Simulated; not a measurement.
## ZrSeS monolayer, Janus: modes against uniaxial strain along a, the zigzag direction, with the width clamped

Wanted: the shifts of the zone-centre modes of ZrSeS monolayer, Janus with strain.

Calculated with an electronic-structure code; DFT PBEsol, scalar-relativistic, plane waves, PAW; PAW set soft_1.

**1. The starting structure**

The cell holds 3 atoms: 1 Zr, 1 S and 1 Se. Cell: a = 3.750 Å, b = 3.750 Å, c = 30.000 Å, α = 90.0°, β = 90.0°, γ = 120.0°. Vacuum lies along c. The height across the vacuum is the one that the program set for its solve, not the one typed.

**2. A rough relaxation first**

A rough relaxation comes first, because large forces or stress need no tight tolerances yet. The program lengthens the typed cell of 20.0 Å along the normal to 30.0 Å, as its cut-off of the electrostatics needs, and moves no atom.

input.yaml

```yaml
crystal:
  lattice:
    - [3.75, 0.0, 0.0]
    - [-1.875, 3.2476, 0.0]
    - [0.0, 0.0, 20.0]
  atoms:
    - { symbol: Zr, position: [0.0, 0.0, 0.5] }
    - { symbol: S, position: [0.333333, 0.666667, 0.575] }
    - { symbol: Se, position: [0.666667, 0.333333, 0.42] }
  periodic: [true, true, false]
kpoints:
  mp_grid: { grid: [6, 6, 1] }
hamiltonian:
  xc: pbesol
  pseudopotentials: { kind: paw, paw: { folder: soft_1 }, xc_functional: pbe }
scf:
  occupations: { method: gaussian, width: 0.1 }
output:
  forces: true
  stress: true
  eigenvalues: true
relax:
  adjacent_minimum: "off"
  f_tol: 0.05
  max_steps: 80
  cell: { stress_2d_tol: 0.02 }
```

The run is started by

```bash
dft run input.yaml --threads 4 --pin off --max-ram 16384MiB --backend cpu --events-out ev --progress --plain --runs-dir out
```

Numbers of over 12 decimals in the logs are rounded to 6 here.

What it wrote:

```text
[...]
F+E_penalty+E_count = -10442.08377247 eV   max|allowed force component| = 2.750e-2 eV/Å   (the final SCF, on the basis selected at the relaxed cell)
  cell:  # Å, volume = 354.7409 Å³
    - [3.695130, 0.0, 0]
    - [-1.847565, 3.200076, 0]
    - [0, 0, 30.0]
  atoms:
    - { symbol: Zr, position: [0, 0, 0.334899] }
    - { symbol: S, position: [0.333333, 0.666667, 0.380993] }
    - { symbol: Se, position: [0.666667, 0.333333, 0.280775] }
[key lines of the parts left out:]
SCF converged after 9 iterations
Free energy (F): -10442.083772 eV
Fermi energy:    -5.505456 eV
P = ½ c Tr σ = 0.0050 N/m
```

It took 12 s on 4 threads of Arm Neoverse V1, shared host; peak memory 0.63 GiB; 43 s of CPU time.

Step by step:

| step | energy less that of the first step (eV) | largest force component (eV/Å) | volume (Å³) |
| --- | --- | --- | --- |
| 1 | 0.0000 | 1.1629 | 365.36 |
| 2 | 0.0269 | 1.4415 | 358.90 |
| 3 | -0.0985 | 0.1103 | 356.37 |
| 4 | -0.0997 | 0.0277 | 354.74 |
| 5* | -0.0996 | 0.0275 | 354.74 |

Relaxation steps marked * repeat the geometry before them on a plane-wave basis chosen anew for their cell, so energy and pressure can jump there. Relaxation step 2 was tried and not accepted.

Forces are held to the 6 operations that the run works with; a distortion that breaks them can't arise in this run.

| cell as run | before | after | change |
| --- | --- | --- | --- |
| a (Å) | 3.750 | 3.695 | -1.5 % |
| b (Å) | 3.750 | 3.695 | -1.5 % |

The atoms that moved most (Å, along periodic axes as changes of fractional coordinates times the final cell, across vacuum about the mean position):

| atom | dx | dy | dz | length |
| --- | --- | --- | --- | --- |
| S2 | 0.000 | 0.000 | -0.070 | 0.070 |
| Zr1 | 0.000 | 0.000 | 0.047 | 0.047 |
| Se3 | 0.000 | 0.000 | 0.023 | 0.023 |

The relaxed structure:

```
Zr S Se
1.0
     3.69513    0.00000    0.00000
    -1.84756    3.20008    0.00000
     0.00000    0.00000   30.00000
Zr S Se
1 1 1
Cartesian
  0.0000 0.0000 10.0470
  0.0000 2.1334 11.4298
  1.8476 1.0667 8.4233
```

This step gave:

```yaml
gap_on_the_k_mesh: 0.6070 eV
area_per_atom: 3.942 Å²
```

The relaxation ends with a largest force component of 0.028 eV/Å.

**3. Bringing the structure to rest**

The cell and atoms are relaxed, since residual forces and stress would shift the frequencies.

input.yaml

```yaml
crystal:
  lattice:
    - [3.6951295221, 0.0, 0.0]
    - [-1.847564761, 3.2000760364, 0.0]
    - [0.0, 0.0, 30.0]
  atoms:
    - { symbol: Zr, position: [0.0, 0.0, 0.3348986499] }
    - { symbol: S, position: [0.3333333333, 0.6666666667, 0.3809929149] }
    - { symbol: Se, position: [0.6666666667, 0.3333333333, 0.2807751019] }
  periodic: [true, true, false]
kpoints:
  mp_grid: { grid: [9, 9, 1] }
hamiltonian:
  xc: pbesol
  pseudopotentials: { kind: paw, paw: { folder: soft_1 }, xc_functional: pbe }
scf:
  occupations: { method: gaussian, width: 0.02 }
output:
  forces: true
  stress: true
  eigenvalues: true
  write_density: true
  write_potential: true
  elf: true
  volumetric_format: npy
relax:
  adjacent_minimum: "off"
  f_tol: 0.005
  max_steps: 80
  cell: { stress_2d_tol: 0.02 }
```

What it wrote:

```text
[...]
Crystal: 3 atoms, lattice volume = 354.741 Å³
Basis set: ecut = 420 eV, 6977 PW (Γ), exchange–correlation on 50×50×432 points (8 copies of the dense FFT grid, shifted against one another)
Bands: 21, of which v1, the nominal top of the filled ones, is band 17 counted from 1 (16 counted from 0)
Symmetry: 6 space group operations
[...]
k-points: 12 of 81 (time reversal used)
[...]
SCF iter   1: F=—  HF=-10442.754701 eV  |F-HF|=—  |Δ(HF+E_count)|=         —  Δρ=1.93e-2  dr2=2.07e0  ethr=3.10e-3  ⟨swp⟩=15.6  Hψ=2072  notcnv=0
[...]
SCF iter  10: F=-10442.100145 eV  HF=-10442.100145 eV  |F-HF|=5.64e-8  |Δ(HF+E_count)|=   3.92e-8  Δρ=3.21e-6  dr2=4.18e-8  ethr=2.94e-10  ⟨swp⟩=17.1  Hψ=3020  notcnv=0
SCF 1 converged in 10 iterations: F = -10442.100145 eV  dr2 = 4.18e-8
[...]
relax step   1: F+E_penalty+E_count = -10442.10014500 eV  Δ(F+E_penalty+E_count) = +0.000e0 eV  max|allowed force component| = 5.081e-2 eV/Å  Δτ_max = 0.0000 Å  P = -0.118 N/m  Ω = 354.741 Å³  fix = [c, alpha, beta]  reactions: c -0.000 N/m  (10 SCF iters, dr2 threshold 1.00e-7 eV, accepted)
Crystal: 3 atoms, lattice volume = 352.813 Å³
Basis set: ecut = 420 eV, 6905 PW (Γ), exchange–correlation on 50×50×432 points (8 copies of the dense FFT grid, shifted against one another)
[...]
SCF iter   7: F=-10442.099838 eV  HF=-10442.099838 eV  |F-HF|=1.22e-7  |Δ(HF+E_count)|=   3.68e-7  Δρ=5.15e-6  dr2=1.40e-7  ethr=4.75e-10  ⟨swp⟩=16.3  Hψ=2786  notcnv=0
SCF 2 converged in 7 iterations: F = -10442.099838 eV  dr2 = 1.40e-7
relax step   2: F+E_penalty+E_count = -10442.09983763 eV  Δ(F+E_penalty+E_count) = +3.074e-4 eV  max|allowed force component| = 1.200e-1 eV/Å  Δτ_max = 0.0182 Å  P = -0.170 N/m  Ω = 352.813 Å³  energy of the carried Pulay correction = +2.877e-5 eV  fix = [c, alpha, beta]  (7 SCF iters, dr2 threshold 1.61e-7 eV, rejected (line search))
Crystal: 3 atoms, lattice volume = 353.400 Å³
[...]
SCF iter  11: F=-10442.100667 eV  HF=-10442.100667 eV  |F-HF|=5.64e-11  |Δ(HF+E_count)|=    0.00e0  Δρ=4.52e-9  dr2=2.14e-13  ethr=1.00e-12  ⟨swp⟩=10.9  Hψ=1635  notcnv=0
SCF 3 converged in 11 iterations: F = -10442.100667 eV  dr2 = 2.14e-13
relax step   3: F+E_penalty+E_count = -10442.10066707 eV  Δ(F+E_penalty+E_count) = -5.221e-4 eV  max|allowed force component| = 9.019e-3 eV/Å  Δτ_max = 0.0079 Å  P = -0.054 N/m  Ω = 353.400 Å³  energy of the carried Pulay correction = +1.999e-5 eV  fix = [c, alpha, beta]  reactions: c -0.000 N/m  (11 SCF iters, accepted)
[...]
relax step   4: F+E_penalty+E_count = -10442.10068875 eV  Δ(F+E_penalty+E_count) = -2.168e-5 eV  max|allowed force component| = 5.053e-3 eV/Å  Δτ_max = 0.0005 Å  P = -0.014 N/m  Ω = 353.133 Å³  energy of the carried Pulay correction = +2.398e-5 eV  fix = [c, alpha, beta]  reactions: c -0.000 N/m  (6 SCF iters, dr2 threshold 5.08e-9 eV, accepted)
[...]
relax step   5: F+E_penalty+E_count = -10442.10069184 eV  Δ(F+E_penalty+E_count) = -3.084e-6 eV  max|allowed force component| = 5.682e-4 eV/Å  Δτ_max = 0.0002 Å  P = +0.000 N/m  Ω = 353.061 Å³  energy of the carried Pulay correction = +2.506e-5 eV  fix = [c, alpha, beta]  reactions: c +0.000 N/m  (6 SCF iters, dr2 threshold 1.60e-9 eV, accepted)
[...]
SCF iter   1: F=—  HF=-10442.100596 eV  |F-HF|=—  |Δ(HF+E_count)|=         —  Δρ=1.85e-6  dr2=8.72e-9  ethr=3.43e-7  ⟨swp⟩=6.0  Hψ=3232  notcnv=0
eigensolver tolerance schedule: the retry pair's looser diagonalisation over-reported the residual by 13351.82 of it (diagonalisation noise at an unbounded share of the residual, at the tolerance the schedule requests for it); recorded, not acted on — ethr = c·dr2/N_el stays at c = 1.0e-1
[...]
SCF iter   2: F=—  HF=-10442.100667 eV  |F-HF|=—  |Δ(HF+E_count)|=   7.15e-5  Δρ=1.66e-6  dr2=3.60e-8  ethr=2.57e-11  ⟨swp⟩=5.9  Hψ=899  notcnv=0
[...]
SCF iter   8: F=-10442.100667 eV  HF=-10442.100667 eV  |F-HF|=4.00e-11  |Δ(HF+E_count)|=    0.00e0  Δρ=1.46e-8  dr2=2.11e-12  ethr=1.00e-12  ⟨swp⟩=11.2  Hψ=1569  notcnv=0
SCF 6 converged in 8 iterations: F = -10442.100667 eV  dr2 = 2.11e-12
relax step   6: F+E_penalty+E_count = -10442.10066735 eV  Δ(F+E_penalty+E_count) = +2.449e-5 eV  max|allowed force component| = 5.780e-4 eV/Å  Δτ_max = 0.0000 Å  P = +0.000 N/m  Ω = 353.061 Å³  fix = [c, alpha, beta]  reactions: c +0.000 N/m  stress off target by 1.08e-4 N/m on what of the cell is left free  SCF on the basis re-selected at this cell (its energy is not comparable with the rows above)  (8 SCF iters)
[...]
WARN: The output density's exchange-correlation potential varies sharply where the density is thin. Do not read a vacuum level from v_tot or v_xc, or from such a field of the output density. On a cell that repeats whose density bears no net charge and no dipole along the vacuum's axis use v_es (v_loc + v_h of the components); under efield.dipole_correction with no amplitude use v_es + v_field, which holds any externa [...]
SCF converged after 8 iterations
Free energy (F): -10442.100667 eV
[...]
Internal energy: -10442.100667 eV  (E = F + TS)
E sigma→0 (E₀):  -10442.100667 eV
Fermi energy:    -5.487883 eV
[...]
--- Forces (eV/Å), atoms counted from 1 ---
  atom   1  Zr     0.00000000     0.00000000    -0.00055421
  atom   2  S     -0.00000000     0.00000000     0.00057793
  atom   3  Se     0.00000000    -0.00000000    -0.00002393
  max |Σ_I F_I| component: 2.08e-7 eV/Å
--- 2D stress c σ (N/m, compression-positive) ---
        0.000108       0.000000      -0.000000
        0.000000       0.000108      -0.000000
       -0.000000      -0.000000       0.000000
  P = ½ c Tr σ = 0.0001 N/m
--- Band table (eV; the first three rows and the last of 12) ---
  k-point 0: bands = [... 13 lower, -8.7177, -7.0417, -5.7859, -5.7859, -4.5912, -4.5912, -3.8031, -0.9780]
  k-point 1: bands = [... 13 lower, -8.6540, -6.8610, -6.5945, -6.1806, -4.5182, -4.1314, -3.5616, -1.6071]
  k-point 2: bands = [... 13 lower, -8.5356, -8.0799, -6.6573, -6.5722, -4.7582, -3.5071, -3.1943, -1.8227]
  k-point 11: bands = [... 13 lower, -9.2855, -8.0893, -7.8767, -7.8104, -3.8167, -3.2943, -3.0396, -1.0957]
--- Relaxed structure (5 steps of the walk, 4 accepted, 1 SCFs on fresh bases) ---
[...]
cell:  # Å, volume = 353.0608 Å³
    - [3.686369, -2.879903335294785e-11, 0]
    - [-1.843185, 3.192489, 0]
    - [0, 0, 30.0]
  atoms:
    - { symbol: Zr, position: [0, 0, 0.334926] }
    - { symbol: S, position: [0.333333, 0.666667, 0.381235] }
    - { symbol: Se, position: [0.666667, 0.333333, 0.280506] }
```

Wall time 21 s (4 threads); peak memory 0.66 GiB.

Step by step:

| step | energy less that of the first step (eV) | largest force component (eV/Å) | volume (Å³) |
| --- | --- | --- | --- |
| 1 | 0.0000 | 0.0508 | 354.74 |
| 2 | 0.0003 | 0.1200 | 352.81 |
| 3 | -0.0005 | 0.0090 | 353.40 |
| 4 | -0.0005 | 0.0051 | 353.13 |
| 5 | -0.0005 | 0.0006 | 353.06 |
| 6* | -0.0005 | 0.0006 | 353.06 |

Relaxation steps marked * repeat the geometry before them on a plane-wave basis chosen anew for their cell, so energy and pressure can jump there. Relaxation step 2 was tried and not accepted.

Forces are held to the 6 operations that the run works with; a distortion that breaks them can't arise in this run.

| cell as run | before | after | change |
| --- | --- | --- | --- |
| a (Å) | 3.695 | 3.686 | -0.2 % |
| b (Å) | 3.695 | 3.686 | -0.2 % |

Final coordinates:

```cif
data_structure
_symmetry_space_group_name_H-M 'P 1'
_symmetry_Int_Tables_number 1
_cell_length_a 3.6864
_cell_length_b 3.6864
_cell_length_c 30.0000
_cell_angle_alpha 90.000
_cell_angle_beta 90.000
_cell_angle_gamma 120.000
_cell_volume 353.06
loop_
_atom_site_label
_atom_site_type_symbol
_atom_site_fract_x
_atom_site_fract_y
_atom_site_fract_z
_atom_site_occupancy
Zr1 Zr 0.00000 0.00000 0.33493 1
S2 S 0.33333 0.66667 0.38124 1
Se3 Se 0.66667 0.33333 0.28051 1
```

This step gave:

- gap on the k-mesh: 0.5967 eV
- area per atom: 3.923 Å²

ELF in the ac plane at fractional y = 0.333, with atoms of Se within 0.2 Å of it. It is the smooth field of the valence electrons, not physical close to the nuclei.

Ten even steps from '_' (0.00) to '@' (0.79), each cell a mean:
```
____________________________
____________________________
____________________________
____________________________
____________________________
____________________________
____________________________
____________________________
____________________________
____________________________
____________________________
____________________________
____________________________
::------::..______________..
%%@@@@@@%%##==..______..--++
--======----::::::::::::::::
==::....--++##%%######%%%%**
##--..::++@@@@@@##++**%%@@@@
::______..--++##%%%%%%##**==
__________________..________
____________________________
____________________________
____________________________
____________________________
```
Columns run along a (3.7 Å), rows up along c (30.0 Å). Atoms in or near the plane, at fractional coordinates: Se at (0.67, 0.28).

Valence density in the ac plane at fractional y = 0.333, with atoms of Se within 0.2 Å of it. It is the smooth field of the valence electrons, not physical close to the nuclei.

Ten steps, logarithmic in the rise over the least value, from '0' (0 e/Å³) to '9' (19 e/Å³), each cell a mean:
```
00000000000000
00000000000000
00000000000000
00000000000000
00000000000000
00000000000000
00000000000000
00000000000000
00000000000000
00000000000000
00000000000000
00000000000000
00000000000000
00000000000000
11221100000001
12222110000011
11111123565322
10001134899632
00000000010000
00000000000000
00000000000000
00000000000000
00000000000000
00000000000000
```
Columns run along a (3.7 Å), rows up along c (30.0 Å). Atoms in or near the plane, at fractional coordinates: Se at (0.67, 0.28).

Electrostatic potential energy in the ac plane at fractional y = 0.333, with atoms of Se within 0.2 Å of it. With pseudopotentials it is smooth inside the atoms' cores, unlike the true potential.

Values in eV, 24 rows by 14 columns, each cell a mean:
```
  0   0   0   0   0   0   0   0   0   0   0   0   0   0
  0   0   0   0   0   0   0   0   0   0   0   0   0   0
  0   0   0   0   0   0   0   0   0   0   0   0   0   0
  0   0   0   0   0   0   0   0   0   0   0   0   0   0
  0   0   0   0   0   0   0   0   0   0   0   0   0   0
  0   0   0   0   0   0   0   0   0   0   0   0   0   0
  0   0   0   0   0   0   0   0   0   0   0   0   0   0
  0   0   0   0   0   0   0   0   0   0   0   0   0   0
  0   0   0   0   0   0   0   0   0   0   0   0   0   0
  0   0   0   0   0   0   0   0   0   0   0   0   0   0
  0   0   0   0   0   0   0   0   0   0   0   0   0   0
  0   0   0   0   0   0   0   0   0   0   0   0   0   0
  0   0   0   0   0   0   0   0   0   0   0   0   0   0
  0   0   0   0   0   0   0   0   0   0   0   0   0   0
 -4  -5  -6  -6  -5  -3  -2  -1  -1  -1  -1  -1  -2  -2
 -9 -11 -12 -11 -10  -8  -5  -4  -3  -3  -3  -3  -5  -7
 -8  -8  -9  -8  -8  -8  -9 -10 -10  -9  -9 -10  -9  -8
 -3  -2  -1  -2  -3  -6 -11 -12  -8  -6  -7 -11 -11  -8
  0   0   0   0   0   0  -1  -1  -2  -2  -2  -2  -1  -1
  0   0   0   0   0   0   0   0   0   0   0   0   0   0
  0   0   0   0   0   0   0   0   0   0   0   0   0   0
  0   0   0   0   0   0   0   0   0   0   0   0   0   0
  0   0   0   0   0   0   0   0   0   0   0   0   0   0
  0   0   0   0   0   0   0   0   0   0   0   0   0   0
```
Columns run along a (3.7 Å; values clipped at the 3rd and 97th percentile), rows up along c (30.0 Å). Atoms in or near the plane, at fractional coordinates: Se at (0.67, 0.28).

**4. Relaxation**

The relaxation is repeated from its end, on the mesh and smearing that suit the cell and gap now reached.

input.yaml, the sections that differ from step 3:

```yaml
crystal:
  lattice:
    - [3.6863691392, 0.0, 0.0]
    - [-1.8431845696, 3.1924893223, 0.0]
    - [0.0, 0.0, 30.0]
  atoms:
    - { symbol: Zr, position: [0.0, 0.0, 0.3349255223] }
    - { symbol: S, position: [0.3333333333, 0.6666666667, 0.3812351348] }
    - { symbol: Se, position: [0.6666666667, 0.3333333333, 0.2805060096] }
  periodic: [true, true, false]
kpoints:
  mp_grid: { grid: [12, 12, 1] }
# hamiltonian, scf, output, relax: as in step 3
```

What it wrote:

```text
[...]
Crystal: 3 atoms, lattice volume = 353.061 Å³
Basis set: ecut = 420 eV, 6905 PW (Γ), exchange–correlation on 50×50×432 points (8 copies of the dense FFT grid, shifted against one another)
Bands: 21, of which v1, the nominal top of the filled ones, is band 17 counted from 1 (16 counted from 0)
Symmetry: 6 space group operations
[...]
k-points: 19 of 144 (time reversal used)
[...]
--- Relaxed structure (1 steps of the walk, 1 accepted, 1 SCFs on fresh bases) ---
[...]
cell:  # Å, volume = 353.0608 Å³
    - [3.686369, 0.0, 0.0]
    - [-1.843185, 3.192489, 0.0]
    - [0.0, 0.0, 30.0]
  atoms:
    - { symbol: Zr, position: [0.0, 0.0, 0.3349255223] }
    - { symbol: S, position: [0.333333, 0.666667, 0.3812351348] }
    - { symbol: Se, position: [0.666667, 0.333333, 0.2805060096] }
[key lines of the parts left out:]
SCF converged after 8 iterations
Free energy (F): -10442.102356 eV
Fermi energy:    -5.498601 eV
P = ½ c Tr σ = -0.0186 N/m
```

Elapsed: 12 s, on 4 threads; peak memory 0.67 GiB.

Little changed from the start: no atom moved by 0.005 Å and no cell edge by 0.1 %.

This step gave:

```yaml
gap_on_the_k_mesh: 0.5774 eV
```

(Continued in part 2 of 3.)

[Logs are printed without paths, hosts, clocks, repeated set-up lines and the standing remarks that a program may print on its own settings, such as how far it seeks lower states.]

[Hosts, paths, dates, database ids (printed as entryN), source tags and the programs' standing remarks are cut or masked in the printed files.]
